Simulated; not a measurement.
# Is the response still linear at 0.25 V/Å? 1T-SbSBr under In2Se2, AC

The dipole of a slab grows in proportion to a weak field along its normal. Does the weak-field slope carry to a strong field?

How it was computed: unnamed code, plane waves with PAW datasets (the program's set soft_2), PBE-D3(BJ); atoms held at their relaxed places, 18 Å of vacuum, dipole correction, cell area 13.82 Å², 12×12 k-points, smearing 0.05 eV. Without field the slab has a gap of 0.93 eV.

| run | field (V/Å) | dipole (e·Å) |
| --- | --- | --- |
| run 1 | −0.03 | −0.01816 |
| run 2 | 0.00 | 0.01036 |
| run 3 | 0.03 | 0.03886 |
| run 4 | 0.25 | ? |

Q: Estimate the withheld value from the rows shown.

A least-squares line through the 3 rows shown has slope 0.950333 and intercept 0.010353; no row lies more than 0.00001 e·Å off it. A perfect conductor with that slope would be 180.95 × 0.95033 / 13.82 = 12.44 Å thick. At 0.25 it gives 0.950333 × 0.25 + 0.010353 = 0.24794 e·Å, beyond the rows fitted. Rounding and scatter of the rows alone allow about ±0.00006 e·Å there.

The run itself gives 0.24825 e·Å: a miss of +0.00031 e·Å. That is under 1 % of the induced dipole, so the response is still linear.

**Limits.** Ions are held, so this is the electronic response. Of the series that stay linear within 1 %, this collection keeps about one in seven, and it keeps all that bend. Spin-orbit coupling is left out, which changes the bands of elements this heavy.

Wall times in the study that this comes from, which may hold more runs than are used here (In2SbSe2SBr, 7 atoms, k-mesh 12×12×1, cutoff 420 eV), all on 4 threads of Arm Neoverse N1, shared host:

| run | level | runs | wall time |
| --- | --- | --- | --- |
| cell relaxation | PBE-D3(BJ) | 1 | 6.4 min |
| SCF, bands and DOS | PBE-D3(BJ) | 2 | 65 to 68 s each |
| SCF and bands | PBE-D3(BJ) | 4 | 49 to 51 s each |
| SCF and bands | PBE, spin-orbit | 2 | 5.5 to 7.5 min each |
